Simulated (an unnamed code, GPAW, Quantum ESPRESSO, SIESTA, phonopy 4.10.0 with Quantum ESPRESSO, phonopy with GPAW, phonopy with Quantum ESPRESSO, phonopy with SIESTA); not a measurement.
# Cs3HO (Pm-3m): frozen phonons in the unit cell

Aim: the zone-centre modes of Cs3HO (Pm-3m) from the forces on displaced atoms, in more than one program.

Program: Quantum ESPRESSO 7.5. Level of theory: DFT LDA, scalar-relativistic, plane waves, JTH PAW pseudopotentials (first level). Results are calculated unless marked as measured.

The structure was built from a prototype and need not be the compound's stable phase.

## (1) Starting point

Symmetry: Pm-3m, No. 221, cubic system. The conventional cell has a = 5.833 Å, b = 5.833 Å, c = 5.833 Å, α = 90.00°, β = 90.00°, γ = 90.00°. Nearest to H lie 12 Cs at 4.12 Å. O has 6 Cs at 2.92 Å nearest. Cs has 2 O at 2.92 Å nearest. Farther neighbours and most contacts between anions are not listed.

## (2) A first look

A cheap run with smearing and empty bands tells whether the crystal has a gap, which sets the smearing width and the k meshes later on.

This step: DFT PBEsol, scalar-relativistic, plane waves, PAW; PAW set soft_1 (unnamed code).

input.yaml

```yaml
crystal:
  lattice:
    - [5.833, 0.0, 0.0]
    - [0.0, 5.833, 0.0]
    - [0.0, 0.0, 5.833]
  atoms:
    - { symbol: H, position: [0.0, 0.0, 0.0] }
    - { symbol: O, position: [0.5, 0.5, 0.5] }
    - { symbol: Cs, position: [0.5, 0.5, 0.0] }
    - { symbol: Cs, position: [0.5, 0.0, 0.5] }
    - { symbol: Cs, position: [0.0, 0.5, 0.5] }
kpoints:
  mp_grid: { grid: [4, 4, 4] }
hamiltonian:
  xc: pbesol
  pseudopotentials: { kind: paw, paw: { folder: soft_1 }, xc_functional: pbe }
scf:
  occupations: { method: gaussian, width: 0.1 }
output:
  forces: true
  stress: true
  eigenvalues: true
```

Run with:

```
dft run input.yaml --threads 2 --pin off --max-ram 5120MiB --backend cpu --events-out ev --progress --plain --runs-dir out
```

Numbers of over 12 decimals in the logs are rounded to 6 here.

What it wrote:

```text
Engine: dft, aarch64-unknown-linux-gnu
Pseudopotentials: kind: paw
Pseudopotential: H, paw, valence charge 1, recommended cutoff 420 eV (normal), soft_1/H.paw
Pseudopotential: O, paw, valence charge 6, recommended cutoff 420 eV (normal), soft_1/O.paw
Pseudopotential: Cs, paw, valence charge 9, recommended cutoff 420 eV (normal), soft_1/Cs.paw
Functional definition: PBEsol
  exchange = pbesol_x
  correlation = pbesol_c
Crystal: 5 atoms, lattice volume = 198.461 Å³
Basis set: ecut = 420 eV, 3887 PW (Γ), exchange–correlation on 80×80×80 points (8 copies of the dense FFT grid, shifted against one another)
Bands: 22, of which v1, the nominal top of the filled ones, is band 17 counted from 1 (16 counted from 0)
Symmetry: 48 space group operations
Space group: Pm-3m (ITA 221), of the structure as read, at distance tolerance 5.8e-5 Å
k-points: 10 of 64
Non-local potential: H, projectors of the file, l = 0: 2, l = 1: 1
[...]
--- Forces (eV/Å), atoms counted from 1 ---
  atom   1  H     -0.00000000     0.00000000    -0.00000000
  atom   2  O      0.00000000    -0.00000000    -0.00000000
  atom   3  Cs     0.00000000     0.00000000     0.00000000
  atom   4  Cs     0.00000000    -0.00000000    -0.00000000
  atom   5  Cs     0.00000000     0.00000000    -0.00000000
  max |Σ_I F_I| component: 3.27e-29 eV/Å
--- Stress (GPa, compression-positive) ---
       -0.992025      -0.000000       0.000000
        0.000000      -0.992025       0.000000
        0.000000       0.000000      -0.992025
  P = ⅓ Tr σ = -0.9920 GPa (-9.920 kbar)
--- Band table (eV; the first three rows and the last of 10) ---
  k-point 0: bands = [... 13 lower, 2.2531, 4.3951, 4.3951, 4.3951, 6.1343, 6.1343, 6.4659, 6.8458, ... 1 higher]
  k-point 1: bands = [... 13 lower, 2.4729, 3.8537, 4.3543, 4.3543, 5.7418, 6.6263, 6.7406, 7.0101, ... 1 higher]
  k-point 2: bands = [... 13 lower, 2.7327, 3.3855, 4.3203, 4.3203, 5.2571, 7.2457, 7.2457, 7.2475, ... 1 higher]
  k-point 9: bands = [... 13 lower, 2.5739, 3.0839, 3.0839, 3.0839, 7.3277, 7.3277, 7.3277, 7.6299, ... 1 higher]
[key lines of the parts left out:]
SCF converged after 10 iterations
Free energy (F): -17334.552940 eV
Fermi energy:    4.826592 eV
```

Elapsed: 2.9 s, on 2 threads of Arm Neoverse V1, shared host; peak memory 0.41 GiB.

Numbers from this step:

* pressure: -0.9920 GPa
* gap on the k-mesh: 0.8620 eV
* volume per atom: 39.69 Å³

A gap of 0.86 eV opens on this mesh, so the crystal is taken as an insulator; the start stands at -0.99 GPa.

## (3) The level's own cell, Quantum ESPRESSO LDA

A level has its own equilibrium cell, which is sought here; levels that aren't relaxed below take the first one's cell. Plane waves with JTH PAW potentials: the basis doesn't move with the atoms and converges with the cutoff.

This step: DFT LDA, scalar-relativistic, plane waves, JTH PAW pseudopotentials (Quantum ESPRESSO 7.5).

relax.py

```python
import os
import numpy as np
from ase.io import read, write
from ase.calculators.espresso import Espresso, EspressoProfile
from ase.constraints import FixSymmetry
from ase.optimize import BFGS
from ase.filters import FrechetCellFilter

def calculator(label):
    return Espresso(profile=EspressoProfile(command='mpirun -n 2 pw.x -nk 2', pseudo_dir=os.path.abspath('pseudo')), directory=label,
                    pseudopotentials={'H': 'H.upf', 'O': 'O.upf', 'Cs': 'Cs.upf'}, kpts=(4, 4, 4),
                    input_data=dict(ecutwfc=68.0, ecutrho=340.0, occupations='smearing', smearing='gaussian', degauss=0.002, conv_thr=1e-10,
                                    mixing_beta=0.7, electron_maxstep=200, tprnfor=True, tstress=True))

atoms = read('POSCAR')
atoms.set_constraint(FixSymmetry(atoms, symprec=1e-3))
atoms.calc = calculator('relax')
opt = BFGS(FrechetCellFilter(atoms), trajectory='relax.traj')
if not opt.run(fmax=0.002, steps=80):
    raise RuntimeError('relaxation not converged')
print('cell', atoms.cell.cellpar().round(4), 'volume per atom', round(atoms.get_volume() / len(atoms), 4))
```

POSCAR

```
H  O  Cs
 1.0000000000000000
     5.8330000000000002    0.0000000000000000    0.0000000000000000
     0.0000000000000000    5.8330000000000002    0.0000000000000000
     0.0000000000000000    0.0000000000000000    5.8330000000000002
 H   O   Cs 
   1   1   3
Direct
  0.0000000000000000  0.0000000000000000  0.0000000000000000
  0.5000000000000000  0.5000000000000000  0.5000000000000000
  0.5000000000000000  0.5000000000000000  0.0000000000000000
  0.5000000000000000  0.0000000000000000  0.5000000000000000
  0.0000000000000000  0.5000000000000000  0.5000000000000000
```

Run with:

```
python relax.py
```

What it wrote:

```text
[clock times left out]
Step          Energy          fmax
BFGS:    0   -17038.615658        0.413819
BFGS:    1   -17038.622819        0.403420
BFGS:    2   -17038.742985        0.016587
BFGS:    3   -17038.743281        0.002783
BFGS:    4   -17038.743264        0.000097
cell [ 5.6052  5.6052  5.6052 90.     90.     90.    ] volume per atom 35.2219
```

The steps of the relaxation:

| step | energy less that of the first step (eV) | volume (Å³) |
| --- | --- | --- |
| 1 | 0.0000 | 198.46 |
| 2 | -0.0072 | 197.76 |
| 3 | -0.1273 | 175.40 |
| 4 | -0.1276 | 176.23 |
| 5 | -0.1276 | 176.11 |

| conventional cell, symmetrised | before | after | change |
| --- | --- | --- | --- |
| a (Å) | 5.833 | 5.605 | -3.9 % |
| b (Å) | 5.833 | 5.605 | -3.9 % |
| c (Å) | 5.833 | 5.605 | -3.9 % |
| volume (Å³/atom) | 39.69 | 35.22 | -11.3 % |

The relaxed structure:

```
CELL_PARAMETERS angstrom
5.60524 0.00000 0.00000
0.00000 5.60524 0.00000
0.00000 0.00000 5.60524
ATOMIC_POSITIONS crystal
H 0.00000 0.00000 0.00000
O 0.50000 0.50000 0.50000
Cs 0.50000 0.50000 0.00000
Cs 0.50000 0.00000 0.50000
Cs 0.00000 0.50000 0.50000
```

Numbers from this step:

| Property | Result |
| --- | --- |
| volume per atom | 35.22 Å³ |

The cutoff is raised for this step, since the stress converges more slowly than the forces and a low one would shrink the cell.

## (4) Forces on displaced atoms, Quantum ESPRESSO LDA (own cell)

At the zone centre all cells move alike, so single atoms of the unit cell are moved, by 0.02 Å along the few directions that symmetry leaves unlike.

forces.py

```python
import os
import numpy as np
from ase.io import read, write
from ase.calculators.espresso import Espresso, EspressoProfile
from glob import glob

def calculator(label):
    return Espresso(profile=EspressoProfile(command='mpirun -n 2 pw.x -nk 2', pseudo_dir=os.path.abspath('pseudo')), directory=label,
                    pseudopotentials={'H': 'H.upf', 'O': 'O.upf', 'Cs': 'Cs.upf'}, kpts=(4, 4, 4),
                    input_data=dict(ecutwfc=50.0, ecutrho=250.0, occupations='smearing', smearing='gaussian', degauss=0.002, conv_thr=1e-10,
                                    mixing_beta=0.7, electron_maxstep=200, tprnfor=True, tstress=False))

forces = []
for name in sorted(glob('POSCAR-*')):
    atoms = read(name, format='vasp')
    atoms.calc = calculator(name.replace('POSCAR', 'disp'))
    forces.append(atoms.get_forces())
    print(name, 'energy', round(atoms.get_potential_energy(), 6), 'eV  largest force', round(float(abs(forces[-1]).max()), 5), 'eV/A', flush=True)
np.save('forces.npy', np.array(forces))
```

POSCAR

```
H  O  Cs
 1.0000000000000000
     5.6052399000000026    0.0000000000000000    0.0000000000000000
     0.0000000000000000    5.6052399000000026    0.0000000000000000
     0.0000000000000000    0.0000000000000000    5.6052399000000026
 H   O   Cs 
   1   1   3
Direct
  0.0000000000000000  0.0000000000000000  0.0000000000000000
  0.5000000000000000  0.5000000000000000  0.5000000000000000
  0.5000000000000000  0.5000000000000000  0.0000000000000000
  0.5000000000000000  0.0000000000000000  0.5000000000000000
  0.0000000000000000  0.5000000000000000  0.5000000000000000
```

displace.py

```python
import phonopy
from phonopy.interface.calculator import read_crystal_structure, write_supercells_with_displacements

cell, info = read_crystal_structure('POSCAR', interface_mode='vasp')
ph = phonopy.Phonopy(cell, supercell_matrix=[1, 1, 1], primitive_matrix='P')
ph.generate_displacements(distance=0.02)
write_supercells_with_displacements('vasp', ph.supercell, ph.supercells_with_displacements)
ph.save('phonopy_disp.yaml')
print(len(ph.supercells_with_displacements), 'displaced supercells of', len(ph.supercell), 'atoms')
```

Run with:

```
python displace.py
python forces.py
```

What it wrote:

```text
POSCAR-001 energy -17038.675712 eV  largest force 0.00383 eV/A
POSCAR-002 energy -17038.675723 eV  largest force 0.02356 eV/A
POSCAR-003 energy -17038.675454 eV  largest force 0.03973 eV/A
```

The largest force components lie between 0.0038 and 0.040 eV/Å; forces this small want a tight SCF. The forces are taken at 50 Ry, well under the cutoff of the relaxation, so they carry a larger basis error.

## (5) From forces to phonons, Quantum ESPRESSO LDA (own cell)

Forces over shifts give the constants, symmetry fills in the rest, and the drift of the forces is removed so that the acoustic modes vanish at Γ.

phonons.py

```python
import numpy as np
import phonopy

ph = phonopy.load('phonopy_disp.yaml', produce_fc=False, is_nac=False)
f = np.load('forces.npy')
ph.forces = f - f.mean(axis=1, keepdims=True)
ph.produce_force_constants()
ph.symmetrize_force_constants()
ph.run_qpoints([[0, 0, 0]])
print('THz', np.round(ph.qpoints.frequencies[0], 3))
ph.set_irreps([0, 0, 0], degeneracy_tolerance=0.05)
ph.show_irreps()
```

Run with:

```
python phonons.py
```

What it wrote:

```text
THz [-4.862 -4.862 -4.862 -1.304 -1.304 -1.304 -1.023 -1.023 -1.023 -0.
  0.     0.     3.272  3.272  3.272]

-------------------------------
  Irreducible representations
-------------------------------
q-point: [0. 0. 0.]
Point group: m-3m
Point group at q-point: m-3m

Original rotation matrices:

     1         2         3         4         5         6
 --------  --------  --------  --------  --------  --------
  1  0  0  -1  0  0   0 -1  0   0  1  0  -1  0  0   1  0  0
  0  1  0   0 -1  0   1  0  0  -1  0  0   0 -1  0   0  1  0
  0  0  1   0  0 -1   0  0  1   0  0 -1   0  0  1   0  0 -1

     7         8         9        10        11        12
 --------  --------  --------  --------  --------  --------
  0  1  0   0 -1  0   1  0  0  -1  0  0   0 -1  0   0  1  0
 -1  0  0   1  0  0   0 -1  0   0  1  0  -1  0  0   1  0  0
  0  0  1   0  0 -1   0  0 -1   0  0  1   0  0 -1   0  0  1

    13        14        15        16        17        18
 --------  --------  --------  --------  --------  --------
 -1  0  0   1  0  0   0  1  0   0 -1  0   0  0  1   0  0 -1
  0  1  0   0 -1  0   1  0  0  -1  0  0   1  0  0  -1  0  0
  0  0 -1   0  0  1   0  0 -1   0  0  1   0  1  0   0 -1  0

    19        20        21        22        23        24
 --------  --------  --------  --------  --------  --------
  0  0  1   0  0 -1   0  0  1   0  0 -1   0  0  1   0  0 -1
  0 -1  0   0  1  0  -1  0  0   1  0  0   0  1  0   0 -1  0
  1  0  0  -1  0  0   0 -1  0   0  1  0  -1  0  0   1  0  0

    25        26        27        28        29        30
 --------  --------  --------  --------  --------  --------
  0  0 -1   0  0  1   0  0 -1   0  0  1   0  0 -1   0  0  1
  1  0  0  -1  0  0   0 -1  0   0  1  0  -1  0  0   1  0  0
  0 -1  0   0  1  0  -1  0  0   1  0  0   0  1  0   0 -1  0

    31        32        33        34        35        36
 --------  --------  --------  --------  --------  --------
  0  0 -1   0  0  1   0  1  0   0 -1  0   1  0  0  -1  0  0
[...]
37        38        39        40        41        42
 --------  --------  --------  --------  --------  --------
[...]
43        44        45        46        47        48
 --------  --------  --------  --------  --------  --------
[...]
Transformation matrix:

 1.000  0.000  0.000
 0.000  1.000  0.000
 0.000  0.000  1.000

Rotation matrices after transformation matrix:

     E         i        C4        S4       C4^2       sgh
 --------  --------  --------  --------  --------  --------
[...]
C4        S4       C4^2       sgh       C2        sgd
 --------  --------  --------  --------  --------  --------
[...]
C4^2       sgh       C2        sgd       C3        S6
 --------  --------  --------  --------  --------  --------
[...]
C2        sgd       C3        S6        C4        S4
 --------  --------  --------  --------  --------  --------
[...]
C3        S6        C2        sgd       C3        S6
 --------  --------  --------  --------  --------  --------
[...]
C4        S4        C3        S6        C4        S4
 --------  --------  --------  --------  --------  --------
[...]
0  1  0   0 -1  0   0  0  1   0  0 -1   0  0  1   0  0 -1
  1  0  0  -1  0  0   1  0  0  -1  0  0   0 -1  0   0  1  0

    C3        S6        C2        sgd       C3        S6
 --------  --------  --------  --------  --------  --------
  0 -1  0   0  1  0  -1  0  0   1  0  0   0 -1  0   0  1  0
  0  0  1   0  0 -1   0  0  1   0  0 -1   0  0 -1   0  0  1
 -1  0  0   1  0  0   0  1  0   0 -1  0   1  0  0  -1  0  0

    C2        sgd       C3        S6        C4        S4
 --------  --------  --------  --------  --------  --------
 -1  0  0   1  0  0   0  1  0   0 -1  0   1  0  0  -1  0  0
  0  0 -1   0  0  1   0  0 -1   0  0  1   0  0 -1   0  0  1
  0 -1  0   0  1  0  -1  0  0   1  0  0   0  1  0   0 -1  0

Character table:

  1 (  -4.862): T1u
    ( 3,   0.0) ( 3, 180.0) ( 1,   0.0) ( 1, 180.0) ( 1, 180.0) ( 1,   0.0)
    ( 1,   0.0) ( 1, 180.0) ( 1, 180.0) ( 1,   0.0) ( 1, 180.0) ( 1,   0.0)
    ( 1, 180.0) ( 1,   0.0) ( 1, 180.0) ( 1,   0.0) ( 0,   0.0) ( 0,   0.0)
    ( 1, 180.0) ( 1,   0.0) ( 0,   0.0) ( 0,   0.0) ( 1,   0.0) ( 1, 180.0)
    ( 0,   0.0) ( 0,   0.0) ( 1, 180.0) ( 1,   0.0) ( 0,   0.0) ( 0,   0.0)
    ( 1,   0.0) ( 1, 180.0) ( 0,   0.0) ( 0,   0.0) ( 1,   0.0) ( 1, 180.0)
    ( 0,   0.0) ( 0,   0.0) ( 1, 180.0) ( 1,   0.0) ( 0,   0.0) ( 0,   0.0)
    ( 1, 180.0) ( 1,   0.0) ( 0,   0.0) ( 0,   0.0) ( 1,   0.0) ( 1, 180.0)

  4 (  -1.304): T1u
    ( 3,   0.0) ( 3, 180.0) ( 1,   0.0) ( 1, 180.0) ( 1, 180.0) ( 1,   0.0)
    ( 1,   0.0) ( 1, 180.0) ( 1, 180.0) ( 1,   0.0) ( 1, 180.0) ( 1,   0.0)
    ( 1, 180.0) ( 1,   0.0) ( 1, 180.0) ( 1,   0.0) ( 0,   0.0) ( 0,   0.0)
    ( 1, 180.0) ( 1,   0.0) ( 0,   0.0) ( 0,   0.0) ( 1,   0.0) ( 1, 180.0)
    ( 0,   0.0) ( 0,   0.0) ( 1, 180.0) ( 1,   0.0) ( 0,   0.0) ( 0,   0.0)
    ( 1,   0.0) ( 1, 180.0) ( 0,   0.0) ( 0,   0.0) ( 1,   0.0) ( 1, 180.0)
    ( 0,   0.0) ( 0,   0.0) ( 1, 180.0) ( 1,   0.0) ( 0,   0.0) ( 0,   0.0)
    ( 1, 180.0) ( 1,   0.0) ( 0,   0.0) ( 0,   0.0) ( 1,   0.0) ( 1, 180.0)

  7 (  -1.023): T2u
[...]
10 (  -0.000): T1u
[...]
13 (   3.272): T1u
    ( 3,   0.0) ( 3, 180.0) ( 1,   0.0) ( 1, 180.0) ( 1, 180.0) ( 1,   0.0)
    ( 1,   0.0) ( 1, 180.0) ( 1, 180.0) ( 1,   0.0) ( 1, 180.0) ( 1,   0.0)
    ( 1, 180.0) ( 1,   0.0) ( 1, 180.0) ( 1,   0.0) ( 0,   0.0) ( 0,   0.0)
    ( 1, 180.0) ( 1,   0.0) ( 0,   0.0) ( 0,   0.0) ( 1,   0.0) ( 1, 180.0)
    ( 0,   0.0) ( 0,   0.0) ( 1, 180.0) ( 1,   0.0) ( 0,   0.0) ( 0,   0.0)
    ( 1,   0.0) ( 1, 180.0) ( 0,   0.0) ( 0,   0.0) ( 1,   0.0) ( 1, 180.0)
    ( 0,   0.0) ( 0,   0.0) ( 1, 180.0) ( 1,   0.0) ( 0,   0.0) ( 0,   0.0)
    ( 1, 180.0) ( 1,   0.0) ( 0,   0.0) ( 0,   0.0) ( 1,   0.0) ( 1, 180.0)
```

Worked out from the results:

- highest optical zone-centre mode (no LO-TO term): 109.1 cm⁻¹
- lowest optical zone-centre mode: -162.2 cm⁻¹

No LO-TO term; unit eigenvectors of the mass-weighted matrix. Modes at Γ, with each element's share of the kinetic energy (negative means imaginary):

| mode | frequency (cm⁻¹) | symmetry | H % | O % | Cs % |
| --- | --- | --- | --- | --- | --- |
| 1 | -162.2 | T1u | 73 | 16 | 11 |
| 2 | -162.2 | T1u | 73 | 16 | 11 |
| 3 | -162.2 | T1u | 73 | 16 | 11 |
| 4 | -43.5 | T1u | 27 | 54 | 19 |
| 5 | -43.5 | T1u | 27 | 54 | 19 |
| 6 | -43.5 | T1u | 27 | 54 | 19 |
| 7 | -34.1 | T2u | 0 | 0 | 100 |
| 8 | -34.1 | T2u | 0 | 0 | 100 |
| 9 | -34.1 | T2u | 0 | 0 | 100 |
| 10 | 0.0 | T1u | 0 | 4 | 96 |
| 11 | 0.0 | T1u | 0 | 4 | 96 |
| 12 | 0.0 | T1u | 0 | 4 | 96 |
| 13 | 109.1 | T1u | 0 | 26 | 74 |
| 14 | 109.1 | T1u | 0 | 26 | 74 |
| 15 | 109.1 | T1u | 0 | 26 | 74 |

Displacements in mode 3 (-162.2 cm⁻¹), the largest set to 1:
```
H1   1.00  0.00  0.00
O2   0.12  0.00  0.00
Cs3 -0.02  0.00  0.00
Cs4 -0.02  0.00  0.00
Cs5  0.02  0.00  0.00
```

Displacements in mode 13 (109.1 cm⁻¹), the largest set to 1:
```
H1  -0.48  0.01  0.00
O2  -1.00  0.02  0.00
Cs3 -0.20  0.00  0.00
Cs4 -0.20 -0.01  0.00
Cs5  0.51  0.00  0.00
```

The lowest optical mode at Γ is imaginary, 162i cm⁻¹.

## (6) Forces on displaced atoms, GPAW LDA

Plane waves don't move with the atoms and converge with the cutoff; the PAW setups add fixed atomic parts.

This step: DFT LDA, scalar-relativistic, plane waves, GPAW PAW setups (GPAW 26.7.0).

forces.py

```python
import os
import numpy as np
from ase.io import read, write
from gpaw import GPAW, PW, FermiDirac
from glob import glob
from ase.parallel import parprint, world

def calculator(label):
    return GPAW(mode=PW(650), xc='LDA', kpts={'size': (4, 4, 4), 'gamma': True}, occupations=FermiDirac(0.01),
                convergence={'forces': 1e-4, 'density': 1e-7}, maxiter=200, txt=label + '.txt')

forces = []
for name in sorted(glob('POSCAR-*')):
    atoms = read(name, format='vasp')
    atoms.calc = calculator(name.replace('POSCAR', 'disp'))
    forces.append(atoms.get_forces())
    parprint(name, 'energy', round(atoms.get_potential_energy(), 6), 'eV  largest force', round(float(abs(forces[-1]).max()), 5), 'eV/A', flush=True)
if world.rank == 0:
    np.save('forces.npy', np.array(forces))
```

POSCAR is that of step 4.

displace.py is that of step 4.

Run with:

```
python displace.py
mpirun -n 2 gpaw python forces.py
```

What it wrote:

```text
POSCAR-001 energy -15.382203 eV  largest force 0.00382 eV/A
POSCAR-002 energy -15.382224 eV  largest force 0.02162 eV/A
POSCAR-003 energy -15.381956 eV  largest force 0.03805 eV/A
```

Numbers from this step:

```
net force left over, by displaced cell : 0, 0, 2.00e-5 eV/Å
```

The largest force components lie between 0.0038 and 0.038 eV/Å; forces this small want a tight SCF.

[end of part 1 of 2]

[Host names and launcher messages were left out of these logs when they were recorded.]

[Logs are printed without paths, hosts, clocks, repeated set-up lines and the standing remarks that a program may print on its own settings, such as how far it seeks lower states.]

[Hosts, paths, dates, database ids (printed as entryN), source tags and the programs' standing remarks are cut or masked in the printed files.]
